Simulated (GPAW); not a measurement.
# VGe2N4 monolayer: work function by functional and basis

Wanted: work functions and dipole of VGe2N4 monolayer, with the cost of each level.

Main program and level: GPAW 26.7.0; GPAW, PAW setups; layer in a repeated cell with vacuum, relaxation of atoms and in-plane cell, in the first sound run; inputs show where later runs differ.

Report form: the programs' logs are mostly left out.

## (1) The structure

The cell holds 7 atoms: 4 N, 2 Ge and 1 V. Its edges and angles: a = 3.020 Å, b = 3.020 Å, c = 25.076 Å, α = 90.0°, β = 90.0°, γ = 120.0°. Vacuum lies along c.

Structure file:

```cif
data_structure
_symmetry_space_group_name_H-M 'P 1'
_symmetry_Int_Tables_number 1
_cell_length_a 3.0200
_cell_length_b 3.0200
_cell_length_c 25.0758
_cell_angle_alpha 90.000
_cell_angle_beta 90.000
_cell_angle_gamma 120.000
_cell_volume 198.06
loop_
_atom_site_label
_atom_site_type_symbol
_atom_site_fract_x
_atom_site_fract_y
_atom_site_fract_z
_atom_site_occupancy
N1 N 0.00000 0.00000 0.35891 1
Ge2 Ge 0.33333 0.66667 0.38235 1
N3 N 0.33333 0.66667 0.45573 1
V4 V 0.00000 0.00000 0.50000 1
N5 N 0.33333 0.66667 0.54427 1
Ge6 Ge 0.33333 0.66667 0.61765 1
N7 N 0.00000 0.00000 0.64109 1
```

## (2) Relaxing the atoms

The atoms are relaxed first, since the surface dipole, and with it the work function, follows the positions of the outer layers.

Input file run.py:

```python
import json
import numpy as np
from ase import Atoms
from ase.filters import FrechetCellFilter
from ase.optimize import BFGS
from gpaw import GPAW, PW

slab = Atoms(
    ['N', 'Ge', 'N', 'V', 'N', 'Ge', 'N'],
    positions=[
        [0.00000, 0.00000, 9.00000],
        [-0.00000, 1.74360, 9.58776],
        [-0.00000, 1.74360, 11.42776],
        [0.00000, 0.00000, 12.53788],
        [-0.00000, 1.74360, 13.64799],
        [-0.00000, 1.74360, 15.48799],
        [0.00000, 0.00000, 16.07576]],
    cell=[[3.02, 0.0, 0.0], [-1.51, 2.6154, 0.0], [0.0, 0.0, 25.0758]],
    pbc=[True, True, True],
    magmoms=[0.0, 0.0, 0.0, 1.0, 0.0, 0.0, 0.0])

slab.calc = GPAW(mode=PW(600), xc='PBE', kpts={'size': (12, 12, 1), 'gamma': True},
                 occupations={'name': 'fermi-dirac', 'width': 0.05}, nbands='200%',
                 convergence={'density': 1e-05}, maxiter=200,
                 symmetry={'tolerance': 1e-3}, txt='slab.txt')
result = {}
# The in-plane cell is free; stress needs a cell that repeats along all three vectors
path = []
opt = BFGS(FrechetCellFilter(slab, mask=[1, 1, 0, 0, 0, 1]), maxstep=0.2)
opt.attach(lambda: path.append((slab.get_potential_energy(), slab.positions.tolist(), slab.get_forces().tolist())))
result['relaxed'] = bool(opt.run(fmax=0.02, steps=45))
result['path'] = path
result['cell'] = slab.cell.tolist()
print('in-plane lattice', slab.cell.cellpar().round(4)[[0, 1, 5]])
energy = slab.get_potential_energy()
fermi = slab.calc.get_fermi_level()
v = slab.calc.get_electrostatic_potential().mean((0, 1)) - fermi
n = slab.calc.get_pseudo_density().mean((0, 1))
L = slab.cell[2, 2]
z = np.arange(len(v)) * L / len(v)
low, high = slab.positions[:, 2].min(), slab.positions[:, 2].max()
below, above = np.interp([low - 6.8, high + 6.8], z, v)
slopes = [np.interp(x, z, np.gradient(v, z)) for x in (low - 6.8, high + 6.8)]
eps = np.array([[slab.calc.get_eigenvalues(k, s) for k in range(len(slab.calc.get_ibz_k_points()))]
                for s in range(slab.calc.get_number_of_spins())]) - fermi
top, bottom = eps[eps < 0].max(), eps[eps > 0].min()
dipole = slab.get_dipole_moment()[2]
print(f'energy {energy:.4f} eV, Fermi level {fermi:.4f} eV, dipole {dipole:.5f} e A')
print(f'potential 6.8 A off the faces, from the Fermi level: lower {below:.4f} eV, upper {above:.4f} eV')
print(f'slope of the potential there: lower {slopes[0]:.5f}, upper {slopes[1]:.5f} eV/A')
print(f'nearest levels on the mesh: {top:.4f} and {bottom:.4f} eV')
print('magnetic moment', round(slab.get_magnetic_moment(), 3))
result.update(energy=energy, fermi=fermi, dipole=dipole, below=below, above=above, slopes=slopes, edges=[top, bottom],
              z=z.tolist(), v=v.tolist(), n=n.tolist(), positions=slab.positions.tolist(),
              forces=slab.get_forces(apply_constraint=False).tolist(), moments=slab.get_magnetic_moments().tolist())
json.dump(result, open('result.json', 'w'))
```

Started as:

```
> OMP_NUM_THREADS=1 OPENBLAS_NUM_THREADS=1 python run.py
```

Elapsed: 31 min, on 1 thread of Intel Xeon Platinum 8559C (Emerald Rapids), shared host; peak memory 1 GiB.

Numbers from this step:

```yaml
dipole_along_the_normal: 6.85e-4 e·Å
levels_nearest_the_fermi_level_on_the_mesh: -0.04539, 0.1469 eV from the Fermi level
site_moments: 0.001706, 0.005343, -0.02893, 0.9071, -0.02893, 0.005343, 0.001706 μB
sum_of_the_site_moments: 0.8634 μB
```

The electrostatic potential energy of an electron (without an applied field's), less the Fermi level, planar mean oscillates, so the rows of the table below give means over windows of 1.13 Å about each position, cut where the curve ends. Its maxima inside the range that stand out by 2 % of the span (Å: eV): 10.7: 0.710, 11.8: -6.92, 13.2: -6.92, 14.4: 0.715. Its minima: 9.5: -23.2, 11.4: -12.0, 12.5: -17.7, 13.7: -12.0, 15.6: -23.2.

Electrostatic potential energy of an electron (without an applied field's), less the Fermi level, planar mean against z; means over each step:

```csv
z (Å),"electrostatic potential energy of an electron (without an applied field's), less the Fermi level, planar mean (eV)"
0.56,5.95
1.69,5.95
2.82,5.95
3.95,5.95
5.08,5.95
6.21,5.93
7.34,5.53
8.47,-6.80
9.60,-17.5
10.73,-2.30
11.86,-10.5
12.99,-11.7
14.12,-3.84
15.25,-14.2
16.38,-11.3
17.52,5.09
18.64,5.93
19.77,5.95
20.90,5.95
22.04,5.95
23.16,5.95
24.29,5.95
```

Pseudo valence density, planar mean against z:

```csv
z (Å),"pseudo valence density, planar mean (e/Å³)"
6,1.8e-4
7,0.00471
8,0.141
9,0.865
10,0.308
11,0.478
12,0.716
13,0.851
14,0.541
15,0.293
16,0.831
17,0.187
18,0.00610
19,2.2e-4
20,9.0e-6
```

Site moment by atom:

```csv
atom,site moment (μB)
N1,0.002
Ge2,0.005
N3,-0.029
V4,0.907
N5,-0.029
Ge6,0.005
N7,0.002
```

The relaxation lowered the energy of the cell by 0.104 eV (energies extrapolated to zero smearing; the optimiser's log prints free energies). The largest force left on a free atom is 0.0061 eV/Å.

## (3) Plane waves, PBE

With the geometry fixed, the planar mean of the potential gives the vacuum level on each side.

This step: GPAW, PAW setups; slab in vacuum (GPAW 26.7.0).

The cell differs from the one that the last finished run ended in (c 25.076 → 25.437 Å).

Changes to run.py since step 2:

```diff
@@ -3,4 +3,2 @@
 from ase import Atoms
-from ase.filters import FrechetCellFilter
-from ase.optimize import BFGS
 from gpaw import GPAW, PW
@@ -11,25 +9,18 @@
         [0.00000, 0.00000, 9.00000],
-        [-0.00000, 1.74360, 9.58776],
-        [-0.00000, 1.74360, 11.42776],
-        [0.00000, 0.00000, 12.53788],
-        [-0.00000, 1.74360, 13.64799],
-        [-0.00000, 1.74360, 15.48799],
-        [0.00000, 0.00000, 16.07576]],
-    cell=[[3.02, 0.0, 0.0], [-1.51, 2.6154, 0.0], [0.0, 0.0, 25.0758]],
-    pbc=[True, True, True],
+        [0.00000, 1.71646, 9.68067],
+        [0.00000, 1.71646, 11.57415],
+        [0.00000, 0.00000, 12.71850],
+        [0.00000, 1.71646, 13.86285],
+        [0.00000, 1.71646, 15.75633],
+        [0.00000, 0.00000, 16.43701]],
+    cell=[[2.97299, -0.0, 0.0], [-1.48649, 2.57469, 0.0], [0.0, 0.0, 25.437]],
+    pbc=[True, True, False],
     magmoms=[0.0, 0.0, 0.0, 1.0, 0.0, 0.0, 0.0])
 
-slab.calc = GPAW(mode=PW(600), xc='PBE', kpts={'size': (12, 12, 1), 'gamma': True},
+slab.calc = GPAW(mode=PW(500), xc='PBE', kpts={'size': (12, 12, 1), 'gamma': True},
                  occupations={'name': 'fermi-dirac', 'width': 0.05}, nbands='200%',
                  convergence={'density': 1e-05}, maxiter=200,
+                 poissonsolver={'dipolelayer': 'xy'},
                  symmetry={'tolerance': 1e-3}, txt='slab.txt')
 result = {}
-# The in-plane cell is free; stress needs a cell that repeats along all three vectors
-path = []
-opt = BFGS(FrechetCellFilter(slab, mask=[1, 1, 0, 0, 0, 1]), maxstep=0.2)
-opt.attach(lambda: path.append((slab.get_potential_energy(), slab.positions.tolist(), slab.get_forces().tolist())))
-result['relaxed'] = bool(opt.run(fmax=0.02, steps=45))
-result['path'] = path
-result['cell'] = slab.cell.tolist()
-print('in-plane lattice', slab.cell.cellpar().round(4)[[0, 1, 5]])
 energy = slab.get_potential_energy()
```

The job ended after 1.8 min (1 thread; peak memory 0.38 GiB).

Numbers from this step:

```
dipole along the normal                    : 0.001633 e·Å
levels nearest the Fermi level on the mesh : -0.04427, 0.1449 eV from the Fermi level
upper work function                        : 5.929 eV
lower work function                        : 5.930 eV
site moments                               : 0.001657, 0.005364, -0.02856, 0.9060, -0.02856, 0.005364, 0.001657 μB
sum of the site moments                    : 0.8629 μB
```

The electrostatic potential energy of an electron (without an applied field's), less the Fermi level, planar mean oscillates, so the rows of the table below give means over windows of 1.13 Å about each position, cut where the curve ends. Its maxima inside the range that stand out by 2 % of the span (Å: eV): 10.8: 0.663, 12.0: -6.98, 13.5: -6.98, 14.6: 0.663. Its minima: 9.6: -23.2, 11.6: -12.0, 12.7: -17.7, 13.8: -12.0, 15.8: -23.2.

Electrostatic potential energy of an electron (without an applied field's), less the Fermi level, planar mean against z; means over each step:

```csv
z (Å),"electrostatic potential energy of an electron (without an applied field's), less the Fermi level, planar mean (eV)"
0.56,5.93
1.69,5.93
2.82,5.93
3.95,5.93
5.08,5.93
6.21,5.92
7.34,5.69
8.47,-2.98
9.60,-19.4
10.73,-2.24
11.86,-9.35
12.99,-12.7
14.12,-5.29
15.25,-10.8
16.38,-15.2
17.52,4.33
18.64,5.88
19.77,5.92
20.90,5.93
22.04,5.93
23.16,5.93
24.29,5.93
```

Pseudo valence density, planar mean against z:

z (Å), pseudo valence density, planar mean (e/Å³) and a bar:
```
        6       0.00 
        7       0.00 
        8       0.08 ##
        9       0.84 ###################
       10       0.29 #######
       11       0.34 ########
       12       0.66 ###############
       13       1.30 ##############################
       14       0.66 ###############
       15       0.24 ######
       16       0.57 #############
       17       0.33 ########
       18       0.01 
       19       0.00 
       20       0.00
```

Force by atom:

```csv
atom,x (eV/Å),y (eV/Å),z (eV/Å),size
N1,0.0000,0.0000,-0.0204,0.0204
Ge2,0.0000,0.0000,0.0667,0.0667
N3,0.0000,0.0000,-0.0557,0.0557
V4,0.0000,0.0000,0.0000,0.0000
N5,0.0000,0.0000,0.0557,0.0557
Ge6,0.0000,0.0000,-0.0667,0.0667
N7,0.0000,0.0000,0.0204,0.0204
```

The potential is flat to 0.001 eV/Å where it is read, so the vacuum is wide enough.

## (4) Self-consistent run: xc = "RPBE"

The same geometry under RPBE, to see how far the functional moves the levels against the vacuum.

Changes to run.py since step 3:

```diff
@@ -19,3 +19,3 @@
 
-slab.calc = GPAW(mode=PW(500), xc='PBE', kpts={'size': (12, 12, 1), 'gamma': True},
+slab.calc = GPAW(mode=PW(500), xc='RPBE', kpts={'size': (12, 12, 1), 'gamma': True},
                  occupations={'name': 'fermi-dirac', 'width': 0.05}, nbands='200%',
```

Elapsed: 1.8 min, on 1 thread; peak memory 0.38 GiB.

Numbers from this step:

| Item | Value |
| --- | --- |
| dipole along the normal | 0.001627 e·Å |
| levels nearest the Fermi level on the mesh | -0.09711, 0.1961 eV from the Fermi level |
| upper work function | 5.761 eV |
| lower work function | 5.762 eV |
| site moments | 0.001531, 0.005581, -0.03297, 0.9380, -0.03297, 0.005581, 0.001531 μB |
| sum of the site moments | 0.8863 μB |

The electrostatic potential energy of an electron (without an applied field's), less the Fermi level, planar mean oscillates, so the rows of the table below give means over windows of 1.13 Å about each position, cut where the curve ends. Its maxima inside the range that stand out by 2 % of the span (Å: eV): 10.8: 0.510, 12.0: -7.13, 13.5: -7.13, 14.6: 0.510. Its minima: 9.6: -23.4, 11.6: -12.2, 12.7: -17.8, 13.8: -12.2, 15.8: -23.4.

Table of electrostatic potential energy of an electron (without an applied field's), less the Fermi level, planar mean by z; means over each step:

z (Å), electrostatic potential energy of an electron (without an applied field's), less the Fermi level, planar mean (eV) and a bar from the least value:
```
     0.56        5.8 ##############################
     1.69        5.8 ##############################
     2.82        5.8 ##############################
     3.95        5.8 ##############################
     5.08        5.8 ##############################
     6.21        5.7 ##############################
     7.34        5.5 ##############################
     8.47       -3.1 ###################
     9.60      -19.6 
    10.73       -2.4 ####################
    11.86       -9.5 ############
    12.99      -12.9 ########
    14.12       -5.4 #################
    15.25      -10.9 ##########
    16.38      -15.3 #####
    17.52        4.2 ############################
    18.64        5.7 ##############################
    19.77        5.8 ##############################
    20.90        5.8 ##############################
    22.04        5.8 ##############################
    23.16        5.8 ##############################
    24.29        5.8 ##############################
```

The pseudo valence density, planar mean by z:

z (Å), pseudo valence density, planar mean (e/Å³) and a bar:
```
      6.0       0.00 
      6.5       0.00 
      7.0       0.00 
      7.5       0.01 
      8.0       0.08 ##
      8.5       0.39 ########
      9.0       0.84 #################
      9.5       0.45 #########
     10.0       0.29 ######
     10.5       0.23 #####
     11.0       0.35 #######
     11.5       0.69 ##############
     12.0       0.66 #############
     12.5       1.49 ##############################
     13.0       1.30 ##########################
     13.5       0.68 ##############
     14.0       0.66 #############
     14.5       0.30 ######
     15.0       0.24 #####
     15.5       0.25 #####
     16.0       0.57 ###########
     16.5       0.81 ################
     17.0       0.33 #######
     17.5       0.06 #
     18.0       0.01 
     18.5       0.00 
     19.0       0.00 
     19.5       0.00
```

Force by atom:

```csv
atom,x (eV/Å),y (eV/Å),z (eV/Å),size
N1,0.000,0.000,-0.240,0.240
Ge2,0.000,0.000,0.089,0.089
N3,0.000,0.000,-0.190,0.190
V4,0.000,0.000,0.000,0.000
N5,0.000,0.000,0.190,0.190
Ge6,0.000,0.000,-0.089,0.089
N7,0.000,0.000,0.240,0.240
```

The upper face's work function is 5.761 eV, against 5.929 eV in the first plane-wave PBE run at this geometry.

## (5) Self-consistent run: xc = "vdW-DF2"

The same geometry under vdW-DF2, to see how far the functional moves the levels against the vacuum (the van der Waals functionals take revPBE setups).

Changes to run.py since step 4:

```diff
@@ -19,3 +19,3 @@
 
-slab.calc = GPAW(mode=PW(500), xc='RPBE', kpts={'size': (12, 12, 1), 'gamma': True},
+slab.calc = GPAW(mode=PW(500), xc='vdW-DF2', kpts={'size': (12, 12, 1), 'gamma': True},
                  occupations={'name': 'fermi-dirac', 'width': 0.05}, nbands='200%',
```

Run time: 2.3 min. Hardware: 1 thread; peak memory 0.56 GiB.

This step gave:

| Property | Result |
| --- | --- |
| dipole along the normal | 0.001628 e·Å |
| levels nearest the Fermi level on the mesh | -0.07564, 0.1917 eV from the Fermi level |
| upper work function | 6.459 eV |
| lower work function | 6.460 eV |
| site moments | 0.002151, 0.005126, -0.02270, 0.9104, -0.02270, 0.005126, 0.002151 μB |
| sum of the site moments | 0.8795 μB |

The upper face's work function is 6.459 eV, against 5.929 eV in the first plane-wave PBE run at this geometry.

## (6) OptPBE vdW: xc = "optPBE-vdW"

The same geometry under optPBE-vdW, to see how far the functional moves the levels against the vacuum (the van der Waals functionals take revPBE setups).

Changes to run.py since step 5:

```diff
@@ -19,3 +19,3 @@
 
-slab.calc = GPAW(mode=PW(500), xc='vdW-DF2', kpts={'size': (12, 12, 1), 'gamma': True},
+slab.calc = GPAW(mode=PW(500), xc='optPBE-vdW', kpts={'size': (12, 12, 1), 'gamma': True},
                  occupations={'name': 'fermi-dirac', 'width': 0.05}, nbands='200%',
```

Elapsed: 2.2 min, on 1 thread; peak memory 0.56 GiB.

This step gave:

| Quantity | Value |
| --- | --- |
| levels nearest the Fermi level on the mesh | -0.03674, 0.1531 eV from the Fermi level |
| upper work function | 6.207 eV |
| lower work function | 6.209 eV |
| site moments | 0.001495, 0.005228, -0.02877, 0.9098, -0.02877, 0.005228, 0.001495 μB |
| sum of the site moments | 0.8657 μB |

The electrostatic potential energy of an electron (without an applied field's), less the Fermi level, planar mean oscillates, so the rows of the table below give means over windows of 1.13 Å about each position, cut where the curve ends. Its maxima inside the range that stand out by 2 % of the span (Å: eV): 10.8: 0.671, 12.0: -6.89, 13.5: -6.89, 14.6: 0.671. Its minima: 9.6: -23.1, 11.6: -11.9, 12.7: -17.6, 13.8: -11.9, 15.8: -23.1.

Electrostatic potential energy of an electron (without an applied field's), less the Fermi level, planar mean against z; means over each step:

```csv
z (Å),"electrostatic potential energy of an electron (without an applied field's), less the Fermi level, planar mean (eV)"
0.56,6.21
1.69,6.21
2.82,6.21
3.95,6.21
5.08,6.20
6.21,6.19
7.34,5.95
8.47,-2.82
9.60,-19.4
10.73,-2.23
11.86,-9.26
12.99,-12.6
14.12,-5.23
15.25,-10.7
16.38,-15.0
17.52,4.54
18.64,6.15
19.77,6.20
20.90,6.20
22.04,6.21
23.16,6.21
24.29,6.21
```

The upper face's work function is 6.207 eV, against 5.929 eV in the first plane-wave PBE run at this geometry.

## (7) Self-consistent run: xc = "revPBE"

The same geometry under revPBE, to see how far the functional moves the levels against the vacuum.

Changes to run.py since step 6:

```diff
@@ -19,3 +19,3 @@
 
-slab.calc = GPAW(mode=PW(500), xc='optPBE-vdW', kpts={'size': (12, 12, 1), 'gamma': True},
+slab.calc = GPAW(mode=PW(500), xc='revPBE', kpts={'size': (12, 12, 1), 'gamma': True},
                  occupations={'name': 'fermi-dirac', 'width': 0.05}, nbands='200%',
```

Run time: 1.8 min. Hardware: 1 thread; peak memory 0.37 GiB.

Numbers from this step:

```yaml
levels_nearest_the_fermi_level_on_the_mesh: -0.08368, 0.1819 eV from the Fermi level
upper_work_function: 5.776 eV
lower_work_function: 5.777 eV
site_moments: 0.001579, 0.005539, -0.03190, 0.9308, -0.03190, 0.005539, 0.001579 μB
sum_of_the_site_moments: 0.8813 μB
```

The upper face's work function is 5.776 eV, against 5.929 eV in the first plane-wave PBE run at this geometry.

## (8) Self-consistent run: xc = "LDA"

The same geometry under LDA, to see how far the functional moves the levels against the vacuum.

Changes to run.py since step 7:

```diff
@@ -19,3 +19,3 @@
 
-slab.calc = GPAW(mode=PW(500), xc='revPBE', kpts={'size': (12, 12, 1), 'gamma': True},
+slab.calc = GPAW(mode=PW(500), xc='LDA', kpts={'size': (12, 12, 1), 'gamma': True},
                  occupations={'name': 'fermi-dirac', 'width': 0.05}, nbands='200%',
```

Elapsed: 1.8 min, on 1 thread; peak memory 0.35 GiB.

Numbers from this step:

| Property | Result |
| --- | --- |
| dipole along the normal | 0.001652 e·Å |
| levels nearest the Fermi level on the mesh | -0.1830, 0.01520 eV from the Fermi level |
| upper work function | 6.418 eV |
| lower work function | 6.419 eV |
| site moments | 1.61e-4, 0.003413, -0.01864, 0.6886, -0.01864, 0.003413, 1.61e-4 μB |
| sum of the site moments | 0.6585 μB |

The electrostatic potential energy of an electron (without an applied field's), less the Fermi level, planar mean oscillates, so the rows of the table below give means over windows of 1.13 Å about each position, cut where the curve ends. Its maxima inside the range that stand out by 2 % of the span (Å: eV): 10.8: 1.16, 12.0: -6.46, 13.5: -6.46, 14.6: 1.16. Its minima: 9.6: -22.7, 11.6: -11.6, 12.7: -17.0, 13.8: -11.6, 15.8: -22.7.

The electrostatic potential energy of an electron (without an applied field's), less the Fermi level, planar mean by z; means over each step:

```csv
z (Å),"electrostatic potential energy of an electron (without an applied field's), less the Fermi level, planar mean (eV)"
0.56,6.42
1.69,6.42
2.82,6.42
3.95,6.42
5.08,6.41
6.21,6.41
7.34,6.18
8.47,-2.54
9.60,-19.0
10.73,-1.73
11.86,-8.84
12.99,-12.1
14.12,-4.82
15.25,-10.2
16.38,-14.7
17.52,4.80
18.64,6.37
19.77,6.41
20.90,6.41
22.04,6.42
23.16,6.42
24.29,6.42
```

The upper face's work function is 6.418 eV, against 5.929 eV in the first plane-wave PBE run at this geometry.

(Continued in part 2 of 2.)

[Logs are printed without paths, hosts, clocks, repeated set-up lines and the standing remarks that a program may print on its own settings, such as how far it seeks lower states.]

[Hosts, paths, dates, database ids (printed as entryN), source tags and the programs' standing remarks are cut or masked in the printed files.]
